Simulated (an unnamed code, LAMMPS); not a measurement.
# Liquid Na2CO3 at 1100 K (174 atoms): from LDA to hybrid functionals, part 3 of 4

Aim: see how levels and forces of liquid Na2CO3 at 1100 K (174 atoms) change from semilocal to hybrid functionals, and at what cost.

unnamed code; Kohn-Sham DFT, PBE, PAW (set soft_2), plane waves.

The cell: 29 C, 87 O and 58 Na. The network of bonds at the start is that of the classical potential that made the cell. Only the Γ point is sampled, in a cell whose shortest periodic width is 14 Å.

So far. Step 5 (Functional r2SCAN (500 eV)): Forces differ from the reference by 224 meV/Å r.m.s., 9.4 % of their size; the pressure by -2.7 GPa and the gap by +0.45 eV. It took 6.9 s and 11 cycles; the reference's time can't be set against it, since the two runs asked for unlike analyses. Step 6 (Functional LDA): Forces differ from the reference by 321 meV/Å r.m.s., 14 % of their size; the pressure by -4.8 GPa and the gap by -0.13 eV.

## 7. Functional HSE06, support functions

HSE06 mixes in a quarter of exact exchange at short range, which counters self-interaction, at a higher cost. Besides, the program derives a nominal cutoff of 464 eV for this run, against the reference's 420 and the basis becomes support functions.

This step: Kohn-Sham DFT, HSE06, PAW (set soft_2), localised support functions (medium) (unnamed code).

input.yaml

```yaml
crystal:
  lattice:
    - [13.69749, 0.0, 0.0]
    - [0.0, 13.69749, 0.0]
    - [0.0, 0.0, 13.69749]
  atoms:
    [... the 174 atom lines of step 3 ...]
kpoints:
  mp_grid: { grid: [1, 1, 1] }
hamiltonian:
  xc: hse06
scf:
  occupations: { method: fixed }
  eigensolver: { kind: { support_functions: { accuracy: medium } } }
  max_iter: 150
output:
  forces: true
  stress: true
  populations: true
  dos:
    method: { smearing: { sigma: 0.08 } }
    de: 0.1
    projected: { site_lists: { C: [C], Na: [Na], O: [O] } }
```

Command:

```console
$ dft run input.yaml --threads 6 --pin off --max-ram 102400MiB --backend cuda --events-out ev --progress --plain --runs-dir out
```

Numbers of over 12 decimals in the logs are rounded to 6 here.

What it wrote:

```text
Warning: scf.eigensolver.kind.support_functions: disabling space-group detection — the functions' gradient is summed over unrotated k-points, so no spatial operation reduces the k-mesh or symmetrises the density; time reversal is kept, so that k and −k are solved as one point where they differ and the mesh holds both, and exact exchange and, on two spinor components, a DFT+U term hold to it where the run has them: [...]
Warning: basis.ecutwfc = 464 eV, auto-derived: no grid that the accuracy of the support functions lays serves the files at the lower one that their records recommend; a deck with other species or settings can derive another value
settings of this run that can trade accuracy for cost: scf.eigensolver.kind.support_functions [...]
[...]
GPU FFT provider: cuFFT
GPU libraries: cuBLAS 13.8.2, cuFFT 12.4.0, cuSOLVER 12.3.4
Crystal: 174 atoms, lattice volume = 2569.940 Å³
Basis set: ecut = 464 eV, 58077 PW (Γ), exchange–correlation on 240×240×240 points (8 copies of the dense FFT grid, shifted against one another)
Bands: 696, of which v1, the nominal top of the filled ones, is band 580 counted from 1 (579 counted from 0)
Symmetry: 1 space group operations
k-points: 1
[...]
GPU buffer pool allocated for 1728000 grid points (all kernels)
Eigensolver: Support functions (medium, 84×84×84 points, laid for a spacing of at most 0.183426 Å, radius 4.060777 Å, up to 4.065966 Å in less dense regions, 2 species' potentials softened for the grid, 3 wholly corrected for its errors in the mean over positions, [...]
[...]
Frozen-core exchange: fock
SCF iter   1: F=—  HF=-142927.985876 eV  |F-HF|=—  |Δ(HF+E_count)|=         —  Δρ=1.02e-1  dr2=2.36e2  ethr=1.00e-1
[...]
SCF iter  14: F=—  HF=-142887.987054 eV  |F-HF|=—  |Δ(HF+E_count)|=   2.27e-3  Δρ=1.85e-5  dr2=8.61e-6  ethr=1.77e-9  κ⁻¹=6.3e-5(r=8)
SCF iter  15: F=-142887.987989 eV  HF=-142887.987989 eV  |F-HF|=2.50e-7  |Δ(HF+E_count)|=   9.35e-4  Δρ=3.54e-6  dr2=6.79e-7  ethr=7.42e-10
No other occupation of the levels around the gap (2.485 eV) was tried. Of the excitations found among 13 occupied and 13 unoccupied levels over 5.67 eV the one that comes closest to being self-consistent, from an occupied level near O atom 66 (100 % of it band 579) into an unoccupied one near C atom 28 (93 % of it band 580), [...]
SCF 1 converged in 15 iterations: F = -142888.003461 eV  dr2 = 6.79e-7
[...]
output.dos: on the support functions the solved levels are converged up to 7.400 eV from the Fermi level, so that the curves end at 6.923 eV, below the run's highest bands: a larger scf.n_extra_bands or scf.max_iter (beside forces or a stress its default or more) can extend them
SCF converged after 15 iterations
[...]
Free energy (F): -142888.003461 eV
Frozen-core exchange: fock
[...]
Internal energy: -142888.003461 eV  (E = F + TS)
E sigma→0 (E₀):  -142888.003461 eV
Fermi energy:    2.298665 eV
[...]
Σ components = -142888.003461   (vs F -142888.003461, Δ=0.00e0)
Long-range exchange: its coarse grid errs by some 3.7e-4 eV a cell, by an estimate without the compensation charges of PAW files and what lies past its reach
--- Forces (eV/Å), atoms counted from 1 ---
  atom   1  C      2.71705177    -0.27524425    -0.43835317
  atom   2  O     -0.63185638     0.93960108    -0.89508395
  atom   3  O      0.11185757    -1.02827108     0.38573943
  atom   4  O     -2.74013317    -0.25322867     1.39413098
[...]
atom 174  Na     0.06215724    -0.35447424    -0.17581347
  max |Σ_I F_I| component: 4.70e-3 eV/Å
--- Stress (GPa, compression-positive) ---
        2.140210       0.723417       0.666459
        0.723418       3.990833       2.072138
        0.666455       2.072137       3.220649
  P = ⅓ Tr σ = 3.1172 GPa (31.172 kbar)
--- Band table (eV) ---
[...]
guard bands above this table: 45 of the run's 696 bands (output.publish_guard_bands: true publishes all)
--- Löwdin populations: 174 sites ---
  site symbol       q [e]
     0      C      3.2902
     1      O      6.6761
     2      O      6.6775
[...]
173     Na      8.1870
  spilling = 0.007008 (of n_electrons = 1160.000000)
```

Run time: 31 s. Hardware: 1 × NVIDIA H100 80GB HBM3 with 6 threads of AMD EPYC 7R13 (Zen 3), shared host; peak memory 3.4 GiB.

That memory is the host's; the program planned up to 16.6 GiB on the GPU.

The program notes that the band table was not solved further than the SCF left it and it switched symmetry off.

Keys that differ from the reference: hamiltonian.xc = "hse06", support_functions.accuracy = "medium" and scf.max_iter = 150.

Forces differ from the reference by 425 meV/Å r.m.s., 18 % of their size; the pressure by -3.1 GPa and the gap by +1.6 eV. It took 31 s and 15 cycles; the reference's time can't be set against it, since the two runs asked for unlike analyses. The two runs also began from different starting densities, which bears on cycles and time. Against plane waves with the same functional the forces differ by 6.3 meV/Å r.m.s.

## 8. Functional PBE0

PBE0 mixes in a quarter of exact exchange at all ranges.

This step: Kohn-Sham DFT, PBE0, PAW (set soft_2), plane waves (unnamed code).

input.yaml, the sections that differ from step 7:

```yaml
hamiltonian:
  xc: pbe0
scf:
  occupations: { method: fixed }
output:
  forces: true
  stress: true
  populations: true
  dos:
    method: { smearing: { sigma: 0.08 } }
    de: 0.1
    projected: { site_lists: { C: [C], Na: [Na], O: [O] } }
  eigenvalues: true
# crystal, kpoints: as in step 7
```

What it wrote:

```text
[...]
GPU FFT provider: cuFFT
GPU libraries: cuBLAS 13.8.2, cuFFT 12.4.0, cuSOLVER 12.3.4
Crystal: 174 atoms, lattice volume = 2569.940 Å³
Basis set: ecut = 420 eV, 50181 PW (Γ), exchange–correlation on 192×192×192 points (8 copies of the dense FFT grid, shifted against one another)
Bands: 754, of which v1, the nominal top of the filled ones, is band 580 counted from 1 (579 counted from 0)
Symmetry: 1 space group operations
[...]
k-points: 1
[...]
GPU buffer pool allocated for 884736 grid points (all kernels)
[...]
SCF iter   1: F=—  HF=-142895.363156 eV  |F-HF|=—  |Δ(HF+E_count)|=         —  Δρ=2.83e-3  dr2=4.72e-1  ethr=1.77e-3  ⟨swp⟩=10.0  Hψ=4411  notcnv=0  reapply=1
[...]
SCF iter   6: F=—  HF=-142895.343390 eV  |F-HF|=—  |Δ(HF+E_count)|=   7.79e-4  Δρ=7.92e-5  dr2=1.23e-4  ethr=6.42e-8  ⟨swp⟩=4.0  Hψ=2211  notcnv=0
SCF iter   7: F=-142895.343554 eV  HF=-142895.343539 eV  |F-HF|=1.51e-5  |Δ(HF+E_count)|=   1.49e-4  Δρ=3.26e-5  dr2=2.02e-5  ethr=1.06e-8  ⟨swp⟩=4.0  Hψ=2173  notcnv=0
SCF 1 stopped early in 7 iterations: F = -142895.343554 eV  dr2 = 2.02e-5
[...]
GPU FFT provider: cuFFT
GPU libraries: cuBLAS 13.8.2, cuFFT 12.4.0, cuSOLVER 12.3.4
[...]
GPU buffer pool allocated for 884736 grid points (all kernels)
[...]
Exchange kernel: α = 0.2500, full range, Wigner–Seitz truncation, v(0) = 6430.2056 eV·Å³, q-mesh 1×1×1, nearest image of the exchange supercell L = 13.70 Å, pair-density grid 72×72×72, without the augmentation charges, whose exchange is taken in its separable form (sized by the pseudopotential files, [...]
Frozen-core exchange: fock
SCF iter   1: F=—  HF=-142904.419881 eV  |F-HF|=—  |Δ(HF+E_count)|=         —  Δρ=8.69e-3  dr2=1.54e0  ethr=1.74e-8  ⟨swp⟩=12.0  Hψ=6277  notcnv=0  reapply=2
[...]
SCF iter   6: F=—  HF=-142904.308213 eV  |F-HF|=—  |Δ(HF+E_count)|=   1.61e-3  Δρ=2.26e-4  dr2=1.79e-3  ethr=1.74e-8  ⟨swp⟩=5.0  Hψ=2843  notcnv=0
SCF iter   7: F=-142904.307841 eV  HF=-142904.307856 eV  |F-HF|=1.54e-5  |Δ(HF+E_count)|=   3.57e-4  Δρ=4.07e-5  dr2=6.85e-5  ethr=1.74e-8  ⟨swp⟩=4.0  Hψ=2375  notcnv=0
SCF 2 stopped early in 7 iterations: F = -142904.307841 eV  dr2 = 6.85e-5
[...]
hybrid outer 1: dexx = +5.090e-1 eV, tail = 5.55e-4 eV
GPU FFT provider: cuFFT
GPU libraries: cuBLAS 13.8.2, cuFFT 12.4.0, cuSOLVER 12.3.4
GPU buffer pool allocated for 884736 grid points (all kernels)
[...]
Frozen-core exchange: fock
SCF iter   1: F=—  HF=-142904.303350 eV  |F-HF|=—  |Δ(HF+E_count)|=         —  Δρ=6.55e-5  dr2=6.97e-5  ethr=2.39e-7  ⟨swp⟩=6.0  Hψ=1937  notcnv=0
[...]
SCF iter   6: F=—  HF=-142904.303346 eV  |F-HF|=—  |Δ(HF+E_count)|=   2.61e-8  Δρ=7.30e-7  dr2=1.67e-8  ethr=2.12e-11 (applied; sched 4.71e-12)  ⟨swp⟩=4.0  Hψ=1736  notcnv=0
SCF iter   7: F=-142904.303346 eV  HF=-142904.303346 eV  |F-HF|=1.75e-10  |Δ(HF+E_count)|=   2.42e-9  Δρ=1.75e-7  dr2=5.20e-9  ethr=2.03e-11 (applied; sched 1.00e-12)  ⟨swp⟩=3.0  Hψ=1667  notcnv=0
SCF 3 converged in 7 iterations: F = -142904.303346 eV  dr2 = 5.20e-9
[...]
GPU FFT provider: cuFFT
GPU libraries: cuBLAS 13.8.2, cuFFT 12.4.0, cuSOLVER 12.3.4
GPU buffer pool allocated for 884736 grid points (all kernels)
[...]
Frozen-core exchange: fock
SCF iter   1: F=—  HF=-142904.303347 eV  |F-HF|=—  |Δ(HF+E_count)|=         —  Δρ=1.01e-6  dr2=8.45e-9  ethr=3.95e-11  ⟨swp⟩=10.0  Hψ=2271  notcnv=0  reapply=1
[...]
SCF iter   2: F=-142904.303347 eV  HF=-142904.303347 eV  |F-HF|=2.04e-10  |Δ(HF+E_count)|=   2.50e-9  Δρ=2.59e-7  dr2=1.30e-9  ethr=2.03e-11 (applied; sched 1.00e-12)  ⟨swp⟩=2.0  Hψ=1663  notcnv=0
SCF 4 converged in 2 iterations: F = -142904.303347 eV  dr2 = 1.30e-9
[...]
Free energy (F): -142904.303347 eV
Frozen-core exchange: fock
[...]
Internal energy: -142904.303347 eV  (E = F + TS)
E sigma→0 (E₀):  -142904.303347 eV
Fermi energy:    1.888730 eV
[...]
Σ components = -142904.303347   (vs F -142904.303347, Δ=0.00e0)
--- Forces (eV/Å), atoms counted from 1 ---
  atom   1  C      2.72134328    -0.27530249    -0.43766417
  atom   2  O     -0.63895058     0.94625493    -0.89672974
  atom   3  O      0.11057260    -1.03341761     0.38928268
  atom   4  O     -2.73581211    -0.25291097     1.39234830
[...]
atom 174  Na     0.06320409    -0.35506443    -0.17593441
  max |Σ_I F_I| component: 1.39e-4 eV/Å
--- Stress (GPa, compression-positive) ---
        2.133089       0.722101       0.669909
        0.722101       3.980604       2.075698
        0.669907       2.075697       3.213020
  P = ⅓ Tr σ = 3.1089 GPa (31.089 kbar)
--- Band table (eV) ---
[...]
--- Löwdin populations: 174 sites ---
  site symbol       q [e]
     0      C      3.2894
     1      O      6.6764
     2      O      6.6780
[...]
173     Na      8.1870
  spilling = 0.006996 (of n_electrons = 1160.000000)
```

Run time: 2.5 min. Hardware: 1 × NVIDIA H100 80GB HBM3 with 6 threads; peak memory 8.8 GiB; 11 min of CPU time.

That memory is the host's; the program planned up to 9.3 GiB on the GPU.

Forces differ from the reference by 422 meV/Å r.m.s., 18 % of their size; the pressure by -3.1 GPa and the gap by +2.3 eV. It took 2.5 min and 23 cycles; the reference's time can't be set against it, since the two runs asked for unlike analyses.

## 9. Functional PBEsol

PBEsol restores the gradient expansion of exchange for slowly varying densities and usually gives shorter bonds in solids than PBE.

This step: Kohn-Sham DFT, PBEsol, PAW (set soft_2), plane waves (unnamed code).

Changes to input.yaml since step 8:

```diff
@@ -10,3 +10,3 @@
 hamiltonian:
-  xc: pbe0
+  xc: pbesol
 scf:
```

What it wrote:

```text
[...]
GPU FFT provider: cuFFT
GPU libraries: cuBLAS 13.8.2, cuFFT 12.4.0, cuSOLVER 12.3.4
Crystal: 174 atoms, lattice volume = 2569.940 Å³
Basis set: ecut = 420 eV, 50181 PW (Γ), exchange–correlation on 192×192×192 points (8 copies of the dense FFT grid, shifted against one another)
Bands: 754, of which v1, the nominal top of the filled ones, is band 580 counted from 1 (579 counted from 0)
Symmetry: 1 space group operations
[...]
k-points: 1
[...]
GPU buffer pool allocated for 884736 grid points (all kernels)
[...]
SCF iter   1: F=—  HF=-141586.335586 eV  |F-HF|=—  |Δ(HF+E_count)|=         —  Δρ=7.65e-3  dr2=1.27e0  ethr=1.77e-3  ⟨swp⟩=5.0  Hψ=2525  notcnv=0  defer=172
[...]
SCF iter  11: F=—  HF=-141586.031840 eV  |F-HF|=—  |Δ(HF+E_count)|=   7.56e-7  Δρ=2.03e-6  dr2=1.13e-7  ethr=5.78e-11  ⟨swp⟩=3.0  Hψ=1254  notcnv=0  defer=172
SCF iter  12: F=-141586.031841 eV  HF=-141586.031841 eV  |F-HF|=2.19e-8  |Δ(HF+E_count)|=   1.08e-7  Δρ=9.25e-7  dr2=2.21e-8  ethr=8.62e-12  ⟨swp⟩=13.0  Hψ=4160  notcnv=0
SCF 1 converged in 12 iterations: F = -141586.031841 eV  dr2 = 2.21e-8
[...]
SCF converged after 12 iterations
Free energy (F): -141586.031841 eV
[...]
Internal energy: -141586.031841 eV  (E = F + TS)
E sigma→0 (E₀):  -141586.031841 eV
Fermi energy:    3.480630 eV
[...]
Σ components = -141586.031841   (vs F -141586.031841, Δ=0.00e0)
--- Forces (eV/Å), atoms counted from 1 ---
  atom   1  C      2.75419894    -0.26443118    -0.49644275
  atom   2  O     -1.15073290     1.43753989    -1.02862699
  atom   3  O     -0.08290283    -1.57430930     0.85892856
  atom   4  O     -2.00441456    -0.19878837     1.07739555
[...]
atom 174  Na     0.04887320    -0.34826400    -0.18453535
  max |Σ_I F_I| component: 1.05e-4 eV/Å
--- Stress (GPa, compression-positive) ---
        3.741362       0.710402       0.786994
        0.710402       5.009281       2.232620
        0.786993       2.232620       4.679524
  P = ⅓ Tr σ = 4.4767 GPa (44.767 kbar)
--- Band table (eV) ---
[...]
--- Löwdin populations: 174 sites ---
  site symbol       q [e]
     0      C      3.3574
     1      O      6.6377
     2      O      6.6391
[...]
173     Na      8.2106
  spilling = 0.007069 (of n_electrons = 1160.000000)
```

It took 5 s on 1 × NVIDIA H100 80GB HBM3 with 6 threads; peak memory 1.4 GiB; 8 s of CPU time.

That memory is the host's; the program planned up to 7.1 GiB on the GPU.

Forces differ from the reference by 117 meV/Å r.m.s., 4.9 % of their size; the pressure by -1.7 GPa and the gap by +0.011 eV.

## 10. Functional B3LYP

B3LYP mixes in a fifth of exact exchange at all ranges, with LYP correlation.

This step: Kohn-Sham DFT, B3LYP, PAW (set soft_2), plane waves (unnamed code).

Changes to input.yaml since step 9:

```diff
@@ -10,3 +10,3 @@
 hamiltonian:
-  xc: pbesol
+  xc: b3lyp
 scf:
```

What it wrote:

```text
[...]
GPU FFT provider: cuFFT
GPU libraries: cuBLAS 13.8.2, cuFFT 12.4.0, cuSOLVER 12.3.4
Crystal: 174 atoms, lattice volume = 2569.940 Å³
Basis set: ecut = 420 eV, 50181 PW (Γ), exchange–correlation on 192×192×192 points (8 copies of the dense FFT grid, shifted against one another)
Bands: 754, of which v1, the nominal top of the filled ones, is band 580 counted from 1 (579 counted from 0)
Symmetry: 1 space group operations
[...]
k-points: 1
[...]
GPU buffer pool allocated for 884736 grid points (all kernels)
[...]
SCF iter   1: F=—  HF=-143269.620883 eV  |F-HF|=—  |Δ(HF+E_count)|=         —  Δρ=1.03e-2  dr2=1.93e0  ethr=1.77e-3  ⟨swp⟩=10.0  Hψ=4396  notcnv=0  reapply=1
[...]
SCF iter   6: F=—  HF=-143269.054603 eV  |F-HF|=—  |Δ(HF+E_count)|=   2.49e-4  Δρ=1.05e-4  dr2=2.33e-4  ethr=5.45e-8  ⟨swp⟩=4.0  Hψ=2191  notcnv=0
SCF iter   7: F=-143269.054620 eV  HF=-143269.054614 eV  |F-HF|=5.92e-6  |Δ(HF+E_count)|=   1.13e-5  Δρ=3.64e-5  dr2=2.41e-5  ethr=2.01e-8  ⟨swp⟩=4.0  Hψ=1906  notcnv=0
SCF 1 stopped early in 7 iterations: F = -143269.054620 eV  dr2 = 2.41e-5
[...]
GPU FFT provider: cuFFT
GPU libraries: cuBLAS 13.8.2, cuFFT 12.4.0, cuSOLVER 12.3.4
[...]
GPU buffer pool allocated for 884736 grid points (all kernels)
[...]
Frozen-core exchange: fock
SCF iter   1: F=—  HF=-143310.038496 eV  |F-HF|=—  |Δ(HF+E_count)|=         —  Δρ=7.11e-3  dr2=1.05e0  ethr=2.08e-8  ⟨swp⟩=12.0  Hψ=6130  notcnv=0  reapply=2
[...]
SCF iter   6: F=—  HF=-143309.895698 eV  |F-HF|=—  |Δ(HF+E_count)|=   4.95e-3  Δρ=2.65e-4  dr2=1.71e-3  ethr=2.08e-8  ⟨swp⟩=5.0  Hψ=2649  notcnv=0
SCF iter   7: F=-143309.895201 eV  HF=-143309.895224 eV  |F-HF|=2.32e-5  |Δ(HF+E_count)|=   4.74e-4  Δρ=4.76e-5  dr2=4.32e-5  ethr=2.08e-8  ⟨swp⟩=4.0  Hψ=2484  notcnv=0
SCF 2 stopped early in 7 iterations: F = -143309.895201 eV  dr2 = 4.32e-5
[...]
hybrid outer 1: dexx = +2.509e-1 eV, tail = 2.61e-4 eV
GPU FFT provider: cuFFT
GPU libraries: cuBLAS 13.8.2, cuFFT 12.4.0, cuSOLVER 12.3.4
GPU buffer pool allocated for 884736 grid points (all kernels)
[...]
Frozen-core exchange: fock
SCF iter   1: F=—  HF=-143309.893265 eV  |F-HF|=—  |Δ(HF+E_count)|=         —  Δρ=5.45e-5  dr2=4.57e-5  ethr=1.12e-7  ⟨swp⟩=7.0  Hψ=1934  notcnv=0
[...]
SCF iter   6: F=—  HF=-143309.893256 eV  |F-HF|=—  |Δ(HF+E_count)|=   1.09e-7  Δρ=1.18e-6  dr2=2.05e-8  ethr=1.09e-11 (applied; sched 1.09e-12)  ⟨swp⟩=11.0  Hψ=2209  notcnv=0  reapply=1
SCF iter   7: F=-143309.893256 eV  HF=-143309.893256 eV  |F-HF|=1.02e-9  |Δ(HF+E_count)|=   5.12e-9  Δρ=3.00e-7  dr2=2.63e-9  ethr=1.99e-11 (applied; sched 1.09e-12)  ⟨swp⟩=2.0  Hψ=1663  notcnv=0
SCF 3 converged in 7 iterations: F = -143309.893256 eV  dr2 = 2.63e-9
[...]
Free energy (F): -143309.893256 eV
Frozen-core exchange: fock
[...]
Internal energy: -143309.893256 eV  (E = F + TS)
E sigma→0 (E₀):  -143309.893256 eV
Fermi energy:    2.192424 eV
[...]
Σ components = -143309.893256   (vs F -143309.893256, Δ=0.00e0)
--- Forces (eV/Å), atoms counted from 1 ---
  atom   1  C      2.65530279    -0.28025608    -0.43796536
  atom   2  O     -0.79465935     1.10847403    -0.95624639
  atom   3  O      0.04384860    -1.23259529     0.54719024
  atom   4  O     -2.45253189    -0.23813255     1.29908682
[...]
atom 174  Na     0.03618826    -0.36093119    -0.18138595
  max |Σ_I F_I| component: 1.73e-4 eV/Å
--- Stress (GPa, compression-positive) ---
        3.187707       0.750292       0.685025
        0.750291       4.795801       2.104627
        0.685026       2.104628       4.174043
  P = ⅓ Tr σ = 4.0525 GPa (40.525 kbar)
--- Band table (eV) ---
[...]
--- Löwdin populations: 174 sites ---
  site symbol       q [e]
     0      C      3.2844
     1      O      6.6746
     2      O      6.6754
[...]
173     Na      8.1925
  spilling = 0.006995 (of n_electrons = 1160.000000)
```

Run time: 2.1 min. Hardware: 1 × NVIDIA H100 80GB HBM3 with 6 threads; peak memory 8.8 GiB.

That memory is the host's; the program planned up to 9.3 GiB on the GPU.

Forces differ from the reference by 319 meV/Å r.m.s., 13 % of their size; the pressure by -2.1 GPa and the gap by +1.9 eV. It took 2.1 min and 21 cycles; the reference's time can't be set against it, since the two runs asked for unlike analyses.

## 11. Cost against change

Differences are against the plane-wave reference (Kohn-Sham DFT, PBE, PAW (set soft_2), plane waves), whose r.m.s. force component is 2.37 eV/Å. Times are for 1 × NVIDIA H100 80GB HBM3 with 6 threads of AMD EPYC 7R13 (Zen 3), shared host. The reference's time includes grids, which some other runs skip.

```csv
run,"Δ force, r.m.s. (meV/Å)",share of r.m.s. force (%),Δ pressure (GPa),Δ gap (eV),cycles,time,host memory (GiB),planned on the GPU (GiB)
reference,-,-,-,-,11,4.4 s,1.4,7.1
functional HSE06,420,17.7,-3.03,1.56,21,2.2 min,8.8,9.3
functional r2SCAN (500 eV),224,9.45,-2.67,0.448,11,6.9 s,1.7,8.5
functional LDA,321,13.6,-4.83,-0.130,11,4.8 s,1.4,7.1
"functional HSE06, support functions",425,17.9,-3.06,1.56,15,31 s,3.4,17
functional PBE0,422,17.8,-3.07,2.33,23,2.5 min,8.8,9.3
functional PBEsol,117,4.94,-1.70,0.0111,12,5 s,1.4,7.1
functional B3LYP,319,13.5,-2.12,1.87,21,2.1 min,8.8,9.3
```

[end of part 3 of 4]

[Logs are printed without paths, hosts, clocks, repeated set-up lines and the standing remarks that a program may print on its own settings, such as how far it seeks lower states.]

[Hosts, paths, dates, database ids (printed as entryN), source tags and the programs' standing remarks are cut or masked in the printed files.]
